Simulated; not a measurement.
# Simulated STM of Mo2COS MXene, 3 layers, AB, part 3 of 4

What would an STM show on Mo2COS MXene, 3 layers, AB at several biases?

Plane-wave DFT, r2SCAN-D4, built-in PAW (the session's first sound run).

So far. Step 2 (Relaxing the slab): The lattice constant a goes from 3.025 to 3.156 Å.

### Step 3. Images and spectra (continued)

Level of this step: plane-wave DFT, r2SCAN-D4, built-in PAW; Tersoff-Hamann images.

Band density in the ca plane at fractional y = 0.333, with atoms of Mo and O and S within 0.2 Å of it.

Ten steps, logarithmic in the rise over the least value, from '0' (0.00 Å⁻³) to '9' (0.34 Å⁻³), each cell a mean:
```
01234445786555543443211245665444545678753210
00112367887653236887411356666422346889875210
00001378888753148998421356345411346899886310
00112357887654336886311356666422346789875210
01234445776555553443201245665445545678643210
12455544454455775321000123443466545555422211
12456543334445786420000012223467544543222211
12355544555456665321000123444456544556432211
```
Columns run along c (16.0 Å, from fractional 0.19 to 0.61 of the cell), rows up along a (3.2 Å). Atoms in or near the plane, at fractional coordinates: Mo at (0.27, 0.67), O at (0.36, 0.67), S at (0.44, 0.67), Mo at (0.54, 0.67).

Band density in the ca plane at fractional y = 0.333, with atoms of Mo and O and S within 0.2 Å of it.

Values in Å⁻³, 5 rows by 16 columns, each cell a mean:
```
0.00 0.00 0.00 0.02 0.07 0.20 0.08 0.04 0.12 0.06 0.02 0.12 0.12 0.04 0.06 0.21
0.00 0.00 0.00 0.01 0.13 0.26 0.15 0.03 0.51 0.23 0.02 0.13 0.08 0.01 0.07 0.30
0.00 0.00 0.00 0.02 0.08 0.20 0.08 0.04 0.13 0.06 0.02 0.12 0.12 0.03 0.06 0.21
0.00 0.00 0.01 0.07 0.06 0.05 0.05 0.10 0.04 0.01 0.01 0.03 0.05 0.09 0.05 0.06
0.00 0.00 0.01 0.07 0.06 0.05 0.05 0.11 0.04 0.01 0.00 0.03 0.05 0.10 0.05 0.06
```
Columns run along c (16.0 Å, from fractional 0.13 to 0.55 of the cell), rows up along a (3.2 Å). Atoms in or near the plane, at fractional coordinates: Mo at (0.27, 0.67), O at (0.36, 0.67), S at (0.44, 0.67), Mo at (0.54, 0.67).

By hand: a state at energy E under a flat barrier decays with κ = 0.512 √(barrier in eV) Å⁻¹. For the window at +1 V the mean barrier is 6.31 − (+0.50) = 5.81 eV, so κ = 1.23 Å⁻¹ for states at the zone centre; the fit gives 1.36 Å⁻¹. It is larger, as for states with momentum along the surface, which decay faster.

Over the biases and setpoints the corrugation runs from 0.045 to 0.45 Å.

### Step 4. Another functional: hamiltonian.xc = "pbe"

This step: plane-wave DFT, PBE, built-in PAW; Tersoff-Hamann images, but for the change named below.

The geometry is kept and the functional is PBE; other changes against the main runs: but for the change named below files, cutoff 500 → 420 and no dispersion term, which doesn't act on the electrons.

Contents of input.yaml:

```yaml
crystal:
  lattice:
    - [3.156184793, 0.0, 0.0]
    - [-1.5780923965, 2.7333362098, 0.0]
    - [0.0, 0.0, 37.6565028335]
  atoms:
    - { symbol: S, position: [0.3333333333, 0.6666666667, 0.2257246255] }
    - { symbol: Mo, position: [0.6666666667, 0.3333333333, 0.2693926692] }
    - { symbol: C, position: [0.0, 0.0, 0.298476965] }
    - { symbol: Mo, position: [0.3333333333, 0.6666666667, 0.3271355362] }
    - { symbol: O, position: [0.6666666667, 0.3333333333, 0.3556634577] }
    - { symbol: S, position: [0.6666666667, 0.3333333333, 0.4413584432] }
    - { symbol: Mo, position: [0.0, 0.0, 0.4849529189] }
    - { symbol: C, position: [0.3333333333, 0.6666666667, 0.5141863932] }
    - { symbol: Mo, position: [0.6666666667, 0.3333333333, 0.5427438952] }
    - { symbol: O, position: [0.0, 0.0, 0.5714400497] }
    - { symbol: S, position: [0.3333333333, 0.6666666667, 0.644351807] }
    - { symbol: Mo, position: [0.6666666667, 0.3333333333, 0.6878882505] }
    - { symbol: C, position: [0.0, 0.0, 0.7171992982] }
    - { symbol: Mo, position: [0.3333333333, 0.6666666667, 0.7459606599] }
    - { symbol: O, position: [0.6666666667, 0.3333333333, 0.7742753745] }
kpoints:
  mp_grid: { grid: [24, 24, 1] }
hamiltonian:
  xc: pbe
scf:
  occupations: { method: fermi_dirac, width: 0.05 }
  convergence: { dr2_threshold: 1.0e-09 }
  n_extra_bands: 24
efield:
  axis: 3
  dipole_correction: true
  ramp_position: 0.97
  ramp_width: 0.06
output:
  band_densities: [{ e_range: [-1.5, 0] }, { e_range: [0, 1.5] }]
  write_potential: true
  write_density: true
  volumetric_format: npy
```

Started as:

```console
$ dft run input.yaml --threads 8 --pin off --max-ram 12288MiB --backend cpu --events-out ev --progress --plain --runs-dir out
```

Numbers of over 12 decimals in the logs are rounded to 6 here.

The log of the run:

```text
[...]
Crystal: 15 atoms, lattice volume = 324.859 Å³
Basis set: ecut = 420 eV, 6281 PW (Γ)
Bands: 90, of which v1, the nominal top of the filled ones, is band 66 counted from 1 (65 counted from 0)
Symmetry: 6 space group operations
[...]
k-points: 61 of 576 (time reversal used)
[...]
SCF iter   1: F=—  HF=-34899.565902 eV  |F-HF|=—  |Δ(HF+E_count)|=         —  Δρ=1.79e-2  dr2=5.32e1  ethr=1.77e-3  p=0.015 e·Å  D=8.38e-3 V/Å  ΔV_dip=-0.32 eV  dr2_dipole=4.44e1  V_vac-E_F(+/−)=5.54/5.85 eV  ⟨swp⟩=8.4  Hψ=29265  notcnv=0  defer=327
[...]
SCF iter  10: F=-34899.192999 eV  HF=-34899.192999 eV  |F-HF|=9.82e-10  |Δ(HF+E_count)|=   3.47e-9  Δρ=2.09e-7  dr2=9.97e-11  ethr=1.00e-12  p=-0.039 e·Å  D=-2.20e-2 V/Å  ΔV_dip=0.83 eV  dr2_dipole=1.66e-13  V_vac-E_F(+/−)=6.12/5.29 eV  ⟨swp⟩=13.1  Hψ=21811  notcnv=0
SCF 1 converged in 10 iterations: F = -34899.192999 eV  dr2 = 9.97e-11
[...]
SCF converged after 10 iterations
Free energy (F): -34899.192999 eV
[...]
Internal energy: -34899.139996 eV  (E = F + TS)
E sigma→0 (E₀):  -34899.166497 eV
Entropy (-TS):   -0.053003 eV (-3.534 meV/atom)
Fermi energy:    6.246853 eV
Dipole field:    D = -0.021985 V/Å  (p = -0.039470 e·Å, saw-weighted, corrected)
Work function:   Φ+ = 6.1163 eV   Φ− = 5.2885 eV
[...]
--- Band table (eV; the first three rows and the last of 61) ---
  k-point 0: bands = [... 62 lower, 5.4155, 5.4268, 5.4268, 5.4508, 5.4508, 5.5063, 5.5977, 6.6337, ... 20 higher]
  k-point 1: bands = [... 62 lower, 5.2024, 5.4442, 5.4697, 5.4950, 5.6825, 5.7277, 5.7820, 6.6609, ... 20 higher]
  k-point 2: bands = [... 62 lower, 4.9226, 5.5310, 5.5547, 5.5830, 5.8794, 5.9276, 5.9873, 6.7379, ... 20 higher]
  k-point 60: bands = [... 62 lower, 5.5744, 5.6828, 5.7118, 5.7141, 6.0948, 6.1029, 6.1405, 7.3796, ... 20 higher]
--- Band densities, each state counted as filled ---
  window                                       electrons  max residual (eV)  cut levels
  e_range: [-1.5, 0]                            8.156250             5.1e-6           0
  e_range: [0, 1.5]                            16.645833             2.7e-4           0
```

Wall time 37 s (8 threads of Arm Neoverse V2, shared host); peak memory 2.5 GiB; 4.9 min of CPU time.

Numbers from this step:

- energy at zero smearing: -34899.1665 eV
- work function, upper face: 6.116 eV
- work function, lower face: 5.288 eV
- dipole along the normal: -0.03947 e·Å
- decay constant at -1.5 V: 1.408 Å⁻¹
- decay constant at +1.5 V: 1.327 Å⁻¹
- step between the vacuum levels: 0.8278 eV

Tip height over the top atom over a1 and a2. Constant current at the density 3.861e-05 e/Å^3, sample bias -1.5 V.

Ten even steps from '0' (2.29 Å) to '9' (2.69 Å):
```
111223344455554443322111
112222333344433332222111
222222222233222222222222
222222222222222222222222
332221111111111222333333
433221100000112233444444
443221000000122344555555
543221000001223455666665
543221000012234566677666
554321000123455677777776
654321001234566788888876
654221112245667888988876
653221122356678899998876
543221223456789999999876
543222234567889999998876
543222345678899999998876
432222345678899999988765
432223456678999999987665
322223456778899998877654
222223456778889888776543
211223456678888887665432
111223456677777776654322
111223455666666665543221
111223445556665554432211
```
Columns: a1 from 0 to 0.958; rows upwards: a2 from 0 to 0.958.

Tip height over the top atom over a1 and a2. Constant current at the density 5.510e-05 e/Å^3, sample bias +1.5 V.

Ten even steps from '_' (2.35 Å) to '@' (2.65 Å):
```
______....::----====++++++++====----::....______
____......::------==========------::......______
........::::::----------------::::::........____
......::::::::--------------::::::::............
::::::::::::::::--------::::::::::::::::::::::::
------::::::::::::::::::::::::::----------------
==--------::::::::::::::::--------==============
====--------::::::::::--------====++++++++++++++
++====------::::::::------====++++************++
++++==------::::::------==++++****##########****
++++==------::::------==++++**######%%%%######**
++++==----::::::----==++++**##%%%%%%%%%%%%%%##**
++++==----::::----==++++**##%%%%@@@@@@@@%%%%##**
++==----::::::----==++**##%%%%@@@@@@@@@@%%%%##**
++==--::::::::--==++**##%%%%@@@@@@@@@@@@%%%%##**
==----::::::----==++**##%%@@@@@@@@@@@@@@%%##**++
==--::::::::--==++**####%%@@@@@@@@@@@@%%####**++
--::......::--==++**##%%%%@@@@@@@@@@%%%%##**++==
::........::--==++**##%%%%@@@@@@@@%%%%##**++==--
..........::--==++**####%%%%%%%%%%####**++==--::
..____....::--==++**####%%%%%%%%####**++==--::..
________..::--==++****##########****++==--::..__
________..::--==++++************++++==--::..____
______....::--====++++++++++++++====--::....____
```
Columns: a1 from 0 to 0.958; rows upwards: a2 from 0 to 0.958.

The work function comes to 6.12 eV, -0.19 eV from the first level.

### Step 5. Another functional: hamiltonian.xc = "lda"

This step: plane-wave DFT, LDA, built-in PAW; Tersoff-Hamann images, but for the change named below.

The geometry is kept and the functional is LDA; other changes against the main runs: but for the change named below files, cutoff 500 → 420 and no dispersion term, which doesn't act on the electrons.

Changes to input.yaml since step 4:

```diff
@@ -24,3 +24,3 @@
 hamiltonian:
-  xc: pbe
+  xc: lda
 scf:
```

The log of the run:

```text
[...]
Crystal: 15 atoms, lattice volume = 324.859 Å³
Basis set: ecut = 420 eV, 6281 PW (Γ)
Bands: 90, of which v1, the nominal top of the filled ones, is band 66 counted from 1 (65 counted from 0)
Symmetry: 6 space group operations
[...]
k-points: 61 of 576 (time reversal used)
[...]
SCF iter   1: F=—  HF=-34063.406103 eV  |F-HF|=—  |Δ(HF+E_count)|=         —  Δρ=1.79e-2  dr2=5.67e1  ethr=1.77e-3  p=0.015 e·Å  D=8.38e-3 V/Å  ΔV_dip=-0.32 eV  dr2_dipole=4.79e1  V_vac-E_F(+/−)=5.82/6.14 eV  ⟨swp⟩=8.4  Hψ=29290  notcnv=0  defer=326
[...]
SCF iter  10: F=-34063.034578 eV  HF=-34063.034578 eV  |F-HF|=4.44e-10  |Δ(HF+E_count)|=   2.60e-9  Δρ=2.49e-7  dr2=1.73e-10  ethr=1.00e-12  p=-0.045 e·Å  D=-2.53e-2 V/Å  ΔV_dip=0.95 eV  dr2_dipole=6.24e-12  V_vac-E_F(+/−)=6.48/5.53 eV  ⟨swp⟩=13.4  Hψ=22158  notcnv=0
SCF 1 converged in 10 iterations: F = -34063.034578 eV  dr2 = 1.73e-10
[...]
SCF converged after 10 iterations
Free energy (F): -34063.034578 eV
[...]
Internal energy: -34062.981210 eV  (E = F + TS)
E sigma→0 (E₀):  -34063.007894 eV
Entropy (-TS):   -0.053368 eV (-3.558 meV/atom)
Fermi energy:    5.951376 eV
Dipole field:    D = -0.025301 V/Å  (p = -0.045423 e·Å, saw-weighted, corrected)
Work function:   Φ+ = 6.4805 eV   Φ− = 5.5279 eV
[...]
--- Band table (eV; the first three rows and the last of 61) ---
  k-point 0: bands = [... 62 lower, 5.1263, 5.1508, 5.1508, 5.1810, 5.1810, 5.2142, 5.3118, 6.3341, ... 20 higher]
  k-point 1: bands = [... 62 lower, 4.9258, 5.1694, 5.1932, 5.2247, 5.3972, 5.4424, 5.4985, 6.3614, ... 20 higher]
  k-point 2: bands = [... 62 lower, 4.6469, 5.2543, 5.2766, 5.3108, 5.5916, 5.6396, 5.7020, 6.4400, ... 20 higher]
  k-point 60: bands = [... 62 lower, 5.2733, 5.3852, 5.4177, 5.4202, 5.7917, 5.8014, 5.8416, 7.0859, ... 20 higher]
--- Band densities, each state counted as filled ---
  window                                       electrons  max residual (eV)  cut levels
  e_range: [-1.5, 0]                            8.197917             4.4e-6           0
  e_range: [0, 1.5]                            16.583333             3.2e-4           0
```

The job ended after 39 s (8 threads; peak memory 2.5 GiB).

This step gave:

- energy at zero smearing: -34063.0079 eV
- work function, upper face: 6.481 eV
- work function, lower face: 5.528 eV
- dipole along the normal: -0.04542 e·Å
- decay constant at -1.5 V: 1.451 Å⁻¹
- decay constant at +1.5 V: 1.367 Å⁻¹
- step between the vacuum levels: 0.9527 eV

Tip height over the top atom over a1 and a2. Constant current at the density 3.494e-05 e/Å^3, sample bias -1.5 V.

Ten even steps from '_' (2.30 Å) to '@' (2.68 Å):
```
......::::------======++++======------::::......
......::::::----------==----------::::::........
::::::::::::::::::::::::::::::::::::::::::::::::
::::::::::::..................::::::::::::::::::
----::::::....................::::::------------
------::......__________......::------==========
==----::....____________....::----====++++++++==
++==--::....__________....::--==++++++******++++
++==--::....________....::--==++******####******
++==--::....______....::--==++**##############**
++++==::....____....::==++++**####%%%%%%%%####**
**++--::..........::--++****##%%%%%%@@%%%%%%##**
++==--::........::--==++**##%%%%@@@@@@@@%%%%##**
++==--::......::--==++**##%%@@@@@@@@@@@@@@%%##**
++==--::::::::--==++**##%%%%@@@@@@@@@@@@%%%%##**
++----::::::----++**####%%@@@@@@@@@@@@@@%%####**
==--::::::::--==++**##%%%%@@@@@@@@@@@@%%%%##**++
----::::::----==++**##%%@@@@@@@@@@@@@@%%##**++==
--::::::::--==++**####%%%%@@@@@@@@%%%%####**++==
::::..::::--==++**####%%%%%%@@%%%%%%####**++==--
::....::::--==++****####%%%%%%%%####****++==--::
......::::--==++++**##############**++++==--::::
......::::--====++****************++====--::::..
......::::----==++++++++**++++++++==----::::....
```
Columns: a1 from 0 to 0.958; rows upwards: a2 from 0 to 0.958.

Tip height over the top atom over a1 and a2. Constant current at the density 4.851e-05 e/Å^3, sample bias +1.5 V.

Values in Å, 12 rows by 16 columns, each cell a mean:
```
2.36 2.37 2.40 2.42 2.45 2.47 2.49 2.50 2.49 2.48 2.46 2.44 2.41 2.39 2.37 2.36
2.39 2.40 2.41 2.43 2.44 2.45 2.46 2.46 2.46 2.45 2.43 2.42 2.40 2.40 2.39 2.39
2.44 2.43 2.43 2.44 2.44 2.45 2.45 2.45 2.44 2.44 2.44 2.43 2.44 2.44 2.44 2.44
2.48 2.47 2.45 2.45 2.45 2.45 2.45 2.45 2.45 2.46 2.47 2.48 2.49 2.50 2.50 2.49
2.51 2.49 2.47 2.45 2.45 2.45 2.45 2.46 2.48 2.50 2.52 2.54 2.55 2.56 2.55 2.53
2.52 2.49 2.46 2.45 2.45 2.45 2.47 2.49 2.52 2.55 2.58 2.60 2.60 2.60 2.58 2.55
2.51 2.48 2.45 2.44 2.44 2.46 2.49 2.53 2.57 2.60 2.62 2.63 2.63 2.62 2.59 2.56
2.49 2.46 2.43 2.43 2.45 2.48 2.52 2.56 2.60 2.63 2.64 2.65 2.63 2.61 2.57 2.54
2.45 2.42 2.41 2.42 2.45 2.49 2.54 2.58 2.62 2.64 2.64 2.64 2.61 2.59 2.54 2.50
2.41 2.39 2.39 2.42 2.46 2.50 2.55 2.58 2.61 2.62 2.62 2.60 2.57 2.54 2.49 2.45
2.37 2.37 2.39 2.42 2.46 2.50 2.54 2.57 2.58 2.58 2.57 2.55 2.51 2.48 2.43 2.40
2.35 2.36 2.39 2.42 2.46 2.49 2.52 2.53 2.54 2.53 2.52 2.49 2.45 2.42 2.38 2.36
```
Columns: a1 from 0 to 0.958; rows upwards: a2 from 0 to 0.958.

The work function comes to 6.48 eV, +0.17 eV from the first level.

(Part 3 of 4 ends here.)

[Logs are printed without paths, hosts, clocks, repeated set-up lines and the standing remarks that a program may print on its own settings, such as how far it seeks lower states.]

[Hosts, paths, dates, database ids (printed as entryN), source tags and the programs' standing remarks are cut or masked in the printed files.]
